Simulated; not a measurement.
# How settings change the result for amorphous carbon (160 atoms), part 2 of 2

Aim: see how far forces, energy and pressure of amorphous carbon (160 atoms) move when the settings change, and what each change costs. A setting counts as converged where the r.m.s. difference of forces stays under 1 % of the r.m.s. force.

Kohn-Sham DFT, PBE, PAW (set soft_2), plane waves.

The cell: 160 C. The quench rate of 500 K/ps is many orders above laboratory rates. The starting topology of bonds comes from the classical model.

So far. Step 4 (Functional PBEsol): Forces differ from the reference by 35 meV/Å r.m.s., 2.4 % of their size; the pressure by -5.8 GPa. Step 5 (Cutoff 300 eV): Forces differ from the reference by 63 meV/Å r.m.s., 4.5 % of their size, over a tolerance of 1 %; the energy by +128 meV/atom and the pressure by +3.3 GPa. The setting is coarser than the default on purpose.

### 6. Functional revPBE

This functional strengthens the gradient correction of exchange, which tends to weaken binding against PBE.

This step: Kohn-Sham DFT, revPBE, PAW (set soft_2), plane waves.

File input.yaml:

```yaml
crystal:
  lattice:
    - [9.922, 0.0, 0.0]
    - [0.0, 9.922, 0.0]
    - [0.0, 0.0, 9.922]
  atoms:
    [... the 160 atom lines of step 2 ...]
kpoints:
  mp_grid: { grid: [2, 2, 2] }
hamiltonian:
  xc: revpbe
scf:
  occupations: { method: gaussian, width: 0.05 }
output:
  forces: true
  stress: true
  populations: intrinsic
  dos:
    method: { smearing: { sigma: 0.08 } }
    de: 0.1
    projected: { site_lists: { C: [C] } }
  eigenvalues: true
```

Run with:

```console
> dft run input.yaml --threads 4 --pin off --max-ram 8192MiB --backend cpu --events-out ev --progress --plain --runs-dir out
```

Numbers of over 12 decimals in the logs are rounded to 6 here.

What it wrote:

```text
[...]
Crystal: 160 atoms, lattice volume = 976.782 Å³
Basis set: ecut = 420 eV, 19093 PW (Γ), exchange–correlation on 144×144×144 points (8 copies of the dense FFT grid, shifted against one another)
Bands: 480, of which v1, the nominal top of the filled ones, is band 320 counted from 1 (319 counted from 0)
Symmetry: 1 space group operations
[...]
k-points: 8
[...]
SCF iter   1: F=—  HF=-40112.647053 eV  |F-HF|=—  |Δ(HF+E_count)|=         —  Δρ=1.80e-2  dr2=6.65e0  ethr=1.77e-3  ⟨swp⟩=6.1  Hψ=16804  notcnv=0  defer=712
[...]
SCF iter   8: F=—  HF=-40111.858957 eV  |F-HF|=—  |Δ(HF+E_count)|=   9.50e-7  Δρ=5.04e-6  dr2=5.49e-7  ethr=1.22e-9  ⟨swp⟩=2.9  Hψ=6112  notcnv=0  defer=1198
SCF iter   9: F=-40111.858957 eV  HF=-40111.858957 eV  |F-HF|=1.67e-8  |Δ(HF+E_count)|=   9.76e-8  Δρ=1.51e-6  dr2=6.82e-8  ethr=1.56e-11  ⟨swp⟩=15.6  Hψ=22681  notcnv=0
SCF 1 converged in 9 iterations: F = -40111.858957 eV  dr2 = 6.82e-8
[...]
SCF converged after 9 iterations
Free energy (F): -40111.858957 eV
[...]
Internal energy: -40111.820160 eV  (E = F + TS)
E sigma→0 (E₀):  -40111.839559 eV
Entropy (-TS):   -0.038797 eV (-0.242 meV/atom)
Fermi energy:    12.438566 eV
[...]
Σ components = -40111.858957   (vs F -40111.858957, Δ=0.00e0)
--- Forces (eV/Å), atoms counted from 1 ---
  atom   1  C     -0.48012519     0.74916270    -0.74439900
  atom   2  C      1.32006887     1.76854017    -0.12817149
  atom   3  C      0.03085882    -0.43886146    -0.47901892
  atom   4  C      1.02595180     0.35518951    -2.07262099
[...]
atom 160  C     -2.55813301    -1.62995377     0.15695639
  max |Σ_I F_I| component: 1.57e-4 eV/Å
--- Stress (GPa, compression-positive) ---
       67.388646       4.970408       3.447628
        4.970411      66.163646       7.141631
        3.447629       7.141630      63.014182
  P = ⅓ Tr σ = 65.5222 GPa (655.222 kbar)
--- Band table (eV; the first three rows and the last of 8) ---
[...]
--- intrinsic populations: 160 sites ---
  site symbol       q [e]
     0      C      4.0268
     1      C      4.0077
     2      C      3.9890
[...]
159      C      4.0076
  spilling = -0.000000 (of n_electrons = 640.000000)
```

Elapsed: 3.4 min, on 4 threads of Arm Neoverse V2, shared host; peak memory 5.9 GiB.

Forces differ from the reference by 23 meV/Å r.m.s., 1.6 % of their size; the pressure by +4.4 GPa.

### 7. The ladder side by side

Each row is set against the plane-wave reference (Kohn-Sham DFT, PBE, PAW (set soft_2), plane waves; r.m.s. force component 1.42 eV/Å). Energies are set beside the reference only for runs with its functional, potentials and electron count. The program adds a Pulay correction for the finite basis to its stress, so pressure follows the cutoff otherwise than in a code without one. Times are for 4 threads of Arm Neoverse V2, shared host. The reference's time includes ELF and grids, which some other runs skip.

```
              run  Δ force, r.m.s. (meV/Å)  share of r.m.s. force (%)  Δ energy (meV/atom)  Δ pressure (GPa)  cycles     time  host memory (GiB)
        reference                        -                          -                    -                 -       9  3.5 min                5.9
  dispersion D4 ‡                     97.8                       6.88                    -             -1.90       9  3.5 min                5.9
functional PBEsol                     34.6                       2.44                    -             -5.80      10  3.4 min                5.9
    cutoff 300 eV                     63.4                       4.46                  128              3.27       9  2.2 min                6.0
functional revPBE                     22.9                       1.61                    -              4.35       9  3.4 min                5.9
```

‡ The program warns that the dispersion model switches parameters near this geometry, so part of these differences may be an artefact.

### 8. The reference in detail

With the settings judged, the reference run is read for its physics.

Neighbours are counted within 1.85 Å (C-C).

Length of the force by element and coordination:

| element | coordination | atoms | mean length of the force (eV/Å) | spread | least | most |
| --- | --- | --- | --- | --- | --- | --- |
| C | all | 160 | 2.26 | 0.985 | 0.206 | 4.90 |
| C | 3 | 150 | 2.28 | 0.996 | 0.206 | 4.90 |
| C | 4 | 10 | 1.84 | 0.684 | 0.873 | 3.54 |

The mean of these charges, 0.028 e, is only the charge that the projection spills.

Löwdin charges by element and coordination (they lack the spilled electrons, 0.028 e an atom on average):

```csv
element,coordination,atoms,mean charge (e),spread,least,most
C,all,160,0.0276,0.0231,-0.0474,0.0803
C,3,150,0.0267,0.0234,-0.0474,0.0803
C,4,10,0.0425,0.0104,0.0247,0.0576
```

States in the cell by windows of 1 eV, zero at the Fermi level; the larger projections on atomic orbitals stand beside the total:

```
from (eV)  to (eV)  total   C p  C s
      -10       -9   40.1  35.0  4.9
       -9       -8   43.9  39.5  4.2
       -8       -7   49.6  45.8  3.7
       -7       -6   47.3  44.4  2.7
       -6       -5   39.5  37.5  1.9
       -5       -4   28.8  27.2  1.4
       -4       -3   27.4  25.8  1.4
       -3       -2   26.7  25.0  1.5
       -2       -1   29.1  27.2  1.6
       -1        0   29.0  26.9  1.6
        0        1   28.9  26.7  1.6
        1        2   27.0  24.8  1.6
        2        3   27.2  24.5  1.8
        3        4   26.1  23.2  1.8
        4        5   20.8  18.1  1.6
```

Between -23 and -10 eV lie 278 more states.

The levels nearest the highest filled one (over half full), pooled over k-points and spins:

```csv
level less the highest filled one (eV),occupation
-0.0316,1.74
-0.031,1.73
-0.0299,1.72
-0.0239,1.64
-0.0184,1.55
0,1.18
0.0127,0.899
0.0308,0.523
0.0325,0.491
0.0406,0.359
0.0507,0.229
0.0554,0.182
```

ELF in the ac plane at fractional y = 0.015, with atoms of C within 0.2 Å of it. It is the smooth field of the valence electrons, not physical close to the nuclei.

Values, 13 rows by 16 columns, each cell a mean:
```
0.53 0.47 0.49 0.51 0.12 0.23 0.27 0.34 0.77 0.57 0.23 0.54 0.48 0.75 0.65 0.70
0.58 0.60 0.65 0.68 0.41 0.15 0.08 0.05 0.14 0.10 0.11 0.26 0.35 0.44 0.58 0.68
0.46 0.32 0.57 0.64 0.29 0.11 0.09 0.13 0.11 0.10 0.46 0.42 0.53 0.19 0.17 0.38
0.15 0.52 0.60 0.63 0.16 0.13 0.47 0.53 0.49 0.20 0.52 0.48 0.80 0.53 0.48 0.11
0.10 0.23 0.65 0.75 0.32 0.16 0.57 0.42 0.57 0.34 0.18 0.43 0.62 0.54 0.47 0.07
0.11 0.19 0.39 0.50 0.41 0.35 0.28 0.64 0.68 0.40 0.09 0.21 0.66 0.56 0.56 0.12
0.23 0.31 0.17 0.10 0.38 0.66 0.52 0.73 0.48 0.71 0.46 0.21 0.52 0.64 0.69 0.15
0.58 0.48 0.54 0.10 0.17 0.60 0.64 0.45 0.25 0.53 0.71 0.27 0.17 0.36 0.40 0.36
0.55 0.57 0.46 0.22 0.39 0.61 0.42 0.60 0.35 0.58 0.41 0.61 0.33 0.24 0.56 0.62
0.21 0.14 0.34 0.72 0.60 0.77 0.56 0.80 0.49 0.81 0.52 0.82 0.55 0.79 0.41 0.60
0.55 0.42 0.58 0.72 0.78 0.51 0.17 0.39 0.55 0.39 0.20 0.53 0.58 0.68 0.58 0.80
0.81 0.50 0.62 0.50 0.28 0.12 0.03 0.07 0.17 0.16 0.23 0.29 0.27 0.18 0.28 0.56
0.33 0.70 0.71 0.21 0.09 0.19 0.15 0.29 0.72 0.59 0.49 0.70 0.58 0.57 0.40 0.18
```
Columns run along a (9.9 Å), rows up along c (9.9 Å). Atoms in or near the plane, at fractional coordinates: C at (0.82, 0.67), C at (0.11, 0.94), C at (0.50, 0.52), C at (0.79, 0.99), C at (0.48, 0.66), C at (0.39, 0.32), C at (0.38, 0.46), C at (0.10, 0.08), C at (0.82, 0.54), C at (0.71, 0.76), C at (0.64, 0.31), C at (0.90, 0.23).

Valence density in the ac plane at fractional y = 0.015, with atoms of C within 0.2 Å of it. It is the smooth field of the valence electrons, not physical close to the nuclei.

Ten even steps from '0' (0.1 e/Å³) to '9' (2.1 e/Å³), each cell a mean:
```
2479730000001257521258897542
6799952100000012100023566787
8766764210000000000001123589
5422454210000000001221001245
2112343100000000013663100012
0013552100001110015887321000
0024763000024541013689753100
0013784100136863101247985200
0012564100026873100014895100
0001233110014883100003795100
0000111111124785200013796200
0000000124568986321013697310
1232100025899755432101355210
3676200014885212343100122111
4786200003784101244200001223
3443100014786312467421001233
1111001347888645788753223553
1000124677656778776677778873
2101247974212466422356889885
4322456641000122100123434676
6766653210000000000001111235
4798631000000001000011100012
2489510000000123221234321001
1279510000001268532369864210
```
Columns run along a (9.9 Å), rows up along c (9.9 Å). Atoms in or near the plane, at fractional coordinates: C at (0.82, 0.67), C at (0.11, 0.94), C at (0.50, 0.52), C at (0.79, 0.99), C at (0.48, 0.66), C at (0.39, 0.32), C at (0.38, 0.46), C at (0.10, 0.08), C at (0.82, 0.54), C at (0.71, 0.76), C at (0.64, 0.31), C at (0.90, 0.23).

Löwdin charges run from -0.05 to +0.08 e, about a mean that is the spilled charge alone. Within 0.4 eV of the Fermi level the largest share is C p (94 % of the projected weight).

### 9. Local order

These statistics describe the geometry on which the runs were made.

Density 3.27 g/cm³, 6.105 Å³ an atom.

Pair distribution function in bins of 0.2 Å:

```
r (Å)  total
 1.30   2.08
 1.50   1.69
 1.70   0.00
 1.90   0.00
 2.10   0.10
 2.30   1.77
 2.50   1.72
 2.70   1.08
 2.90   1.02
 3.10   1.12
 3.30   0.96
 3.50   1.02
 3.70   0.98
 3.90   0.79
 4.10   0.84
 4.30   0.97
 4.50   1.02
 4.70   1.02
 4.90   1.06
```

Bonds by pair of elements; cutoffs follow the first minimum of g(r), held within bounds set by covalent radii, and pairs that aren't listed don't count as bonded:

```
pair A-B  cutoff (Å)  bonds  mean length (Å)  spread (Å)  shortest (Å)  B about A  A about B
     C-C        1.85    245             1.41       0.048          1.30       3.06       3.06
```

How many atoms have how many bonded neighbours:

| element | mean | 3 | 4 |
| --- | --- | --- | --- |
| C | 3.06 | 150 | 10 |

Rings of the network by King's shortest-path rule, up to 12 atoms, one path for each pair of neighbours; H, halogens, alkali and alkaline-earth atoms are left out, and the last column divides by all other atoms, bonded or not:

```csv
ring size (atoms),rings,per network atom
5,1,0.006
6,18,0.112
7,8,0.05
8,24,0.15
9,22,0.138
10,26,0.162
11,22,0.138
12,4,0.025
```

With the cutoffs above, 94 % of C atoms have 3 bonded neighbours. Read as hybridisation, 6 % of the carbon is sp3 and 94 % sp2. Rings of 10 atoms are the most common (21 % of those counted); sizes run from 5 to 12, where the search stops.

The surroundings of C91, which has 4 bonded neighbours where the commonest count for C is 3, nearest first, numbered as they follow in the input and with coordinates relative to it.

```csv
atom,x,y,z,distance (Å),bonds,Löwdin charge (e),Fx,Fy,Fz (eV/Å)
C91,0.00,0.00,0.00,0.00,4,0.04,0.07,1.71,1.06
C23,0.45,-1.37,-0.29,1.47,3,-0.02,-0.10,0.73,0.79
C131,-1.51,0.11,0.14,1.52,3,0.06,3.62,-0.30,3.28
C67,0.59,0.45,1.35,1.54,3,0.00,0.38,-1.81,-2.46
C136,0.13,1.13,-1.05,1.55,3,0.04,-1.47,0.66,-0.74
C103,0.22,-1.73,-1.58,2.36,3,0.05,-1.17,0.44,-0.18
C28,-2.22,0.22,-1.01,2.45,3,0.01,-2.83,0.21,-2.90
C33,-1.23,-1.37,1.68,2.49,3,0.08,0.79,1.69,-0.75
C58,-0.05,2.47,-0.36,2.49,3,0.00,-1.81,-1.63,0.31
C25,0.99,-0.60,2.22,2.51,3,-0.01,-0.24,0.70,-1.66
C39,-0.06,1.47,2.05,2.53,3,0.06,2.51,0.99,0.01
C155,-2.07,0.70,1.29,2.54,3,0.05,-0.76,-1.51,-1.42
C142,2.59,0.06,-0.19,2.60,3,-0.03,0.37,0.17,-1.95
C6,0.09,-1.73,2.04,2.68,3,0.03,2.29,-0.64,-0.33
C46,1.17,-2.39,0.35,2.68,3,0.05,-1.64,2.26,2.07
C88,0.38,1.31,-2.45,2.80,3,0.01,-1.47,-1.98,1.23
```

The column of bonds counts only the pairs C-C within 1.85 Å; other neighbours, such as metal atoms beside each other in a compound, aren't counted, and periodic images can show an atom twice.

### 10. Results

| Item | Value |
| --- | --- |
| free energy per atom | -249.8069 eV/atom |
| pressure | 61.17 GPa |
| r.m.s. force component | 1.421 eV/Å |
| wall time of the 5 DFT runs | 16 min |

In words: No finished run tests a higher cutoff or a denser k-mesh on its own, so convergence there is open, and in a cell without a clear gap sampling can be the largest error. Of the numerical variants, cutoff 300 eV (4.5 %) lies over 1 %. Dispersion D4 (6.9 %) is in doubt, since the dispersion model switches parameters near this geometry. Among the changes of functional, dispersion, potentials or spin set against this reference that can be judged, functional PBEsol moves the forces most, by 35 meV/Å r.m.s. (2.4 %). Left aside here: dispersion D4 (98 meV/Å).

21 levels are partly filled, by over 2 % (on the run's k-points): no clear gap opens at this level. Levels of broken or missing bonds inside a gap of the host would look the same. With the cutoffs above, 94 % of C atoms have 3 bonded neighbours. Read as hybridisation, 6 % of the carbon is sp3 and 94 % sp2.

**Limits.** The force components of 1.4 eV/Å r.m.s. come partly from thermal motion and partly from the difference between the classical potential and DFT. The stress is far from hydrostatic: its diagonal is 62.9, 61.9, 58.7 GPa, compression counted positive. The pressure of 61 GPa is that of one thermal frame, in which the classical model's bond lengths enter as well as the volume, without the kinetic term.

[Logs are printed without paths, hosts, clocks, repeated set-up lines and the standing remarks that a program may print on its own settings, such as how far it seeks lower states.]

[Hosts, paths, dates, database ids (printed as entryN), source tags and the programs' standing remarks are cut or masked in the printed files.]
